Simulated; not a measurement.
Records of electronic-structure calculations.

## Tc of SrNiPd in the AlB2 type from its phonons

It takes space group P-6m2 (No. 187, hexagonal). Conventional cell: a = 4.218 Å, b = 4.218 Å, c = 4.344 Å, α = 90.00°, β = 90.00°, γ = 120.00°. Sr has 6 Pd at 3.26 Å and 6 Ni at 3.26 Å nearest. Nearest to Pd lie 3 Ni at 2.44 Å and 6 Sr at 3.26 Å. Nearest to Ni lie 3 Pd at 2.44 Å and 6 Sr at 3.26 Å. Farther neighbours are not listed.

```xyz
3
Lattice="4.2177 0.0000 0.0000 -2.1088 3.6526 0.0000 0.0000 0.0000 4.3442" Properties=species:S:1:pos:R:3 pbc="T T T"
Sr    0.0000    0.0000    0.0000
Pd    0.0000    2.4351    2.1721
Ni    2.1088    1.2175    2.1721
```

* method: DFT PBE, scalar-relativistic, plane waves, PAW; PAW set soft_1
* program: unnamed code
* settings of one run: cutoff 420 eV, 9×9×6 k-mesh, Methfessel-Paxton occupations, smearing width 0.2 eV, 12×12×12 scattering mesh, 3×3×2 q-mesh, PAW set soft 1
* cost: 9 runs, 33 min in all on 4 threads of Arm Neoverse V1, shared host (the runs of this entry)
* notes: The structure was built from a prototype and need not be the compound’s stable phase. This run has no spin polarisation, although Ni can carry a moment. The program’s warnings: eigensolver not converged and phonon interpolation lacks quadrupole term. The resistivity is not converged: the component that moves most changes by 38 % between the two finest meshes at 300 K. The structure is a hand-built model. By the run’s own test λ is not converged in the fine mesh: it moves by 235 % between the two finest. The run’s transport test calls it not converged in the mesh; ρ(300 K) moves by 38 % in the component that moves most. The compound is a prototype filled by a generator; whether it can be made, and whether it orders so, was not tested. μ* is a typed number, phonons are harmonic, and spin fluctuations are left out; with λ this near or under μ*(1 + 0.62 λ), the formulas give Tc only to its order of magnitude, or none.
* meshes: q 3×3×2, k 9×9×6, scattering 12×12×12
* coupling constant λ: 0.0611
* log mean phonon energy ħω_log: 15.8 meV

In the last run (PBE, q 3×3×2, k 9×9×6, scattering 12×12×12), with λ = 0.061 and ħω_log = 15.8 meV, Tc at μ* = 0.13 is under 1 mK by the formulas. In that run Allen and Dynes's formula gives no transition above 0.05 K at μ* = 0.10 or more.

[Logs are printed without paths, hosts, clocks, repeated set-up lines and the standing remarks that a program may print on its own settings, such as how far it seeks lower states.]

[Hosts, paths, dates, database ids (printed as entryN), source tags and the programs' standing remarks are cut or masked in the printed files.]
